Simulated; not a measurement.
Computed results, one entry a study.

**Relaxing random alloy of the zinc-blende GaP-InP line, x = 0.5 (64 atoms)**

The cell holds 64 atoms: 16 In, 32 P and 16 Ga. Cell: a = 11.475 Å, b = 11.477 Å, c = 11.465 Å, α = 90.0°, β = 90.0°, γ = 90.0°. It derives from GaP (zinc-blende GaP-InP) and InP, repeated 2×2×2. zinc-blende GaP-InP: 64 atoms, 16 of 32 Ga sites given to In at random, cell and internal coordinates interpolated linearly between the end members (Vegard's rule), displaced by a Gaussian of 0.02 Å. Lattice constants are starting values near those of PBE; then relaxed.

```
method                                           : Kohn-Sham DFT, PBE, PAW (set soft_2), plane waves (and 3 further levels or steps)
program                                          : unnamed code
settings of one run                              : cutoff 420 eV, 1×1×1 k-mesh, Fermi-Dirac occupations, smearing width 0.025 eV, threads 4, repeats 1×1×1, PAW set soft 2
cost                                             : 7 runs, 15 min in all on 4 threads of Arm Neoverse V1, shared host (the runs of this entry)
notes                                            : One k-point samples the zone, so gaps and level spacings can miss the band edges. The highest filled and lowest empty levels differ by 0.790 eV (at Γ alone); a semilocal functional tends to put such gaps too low. The host structure and its lattice constant were typed by rule, without a check against the phase diagram. Only the Γ point is sampled in the main run, in a cell whose shortest periodic width is 11 Å.
energy change in the relaxation                  : -58.34 meV/atom
r.m.s. displacement                              : 0.129 Å
largest displacement                             : 0.244 Å
free energy per atom                             : -2723.3045 eV/atom
density                                          : 4.337 g/cm³
pressure                                         : 0.002901 GPa
r.m.s. force component                           : 0.00345 eV/Å
spacing of highest filled and lowest empty level : 0.7905 eV
wall time of the 7 DFT runs                      : 15 min
```

Relaxation lowers the energy by 58.3 meV/atom and moves atoms by 0.13 Å r.m.s.; the r.m.s. force component goes from 0.60 to 0.0034 eV/Å. Displacements are taken in the final cell, so they leave out its strain. By the final cutoffs no bond was broken or made. The cell grew by 0.1 % in volume.

[Logs are printed without paths, hosts, clocks, repeated set-up lines and the standing remarks that a program may print on its own settings, such as how far it seeks lower states.]

[Hosts, paths, dates, database ids (printed as entryN), source tags and the programs' standing remarks are cut or masked in the printed files.]
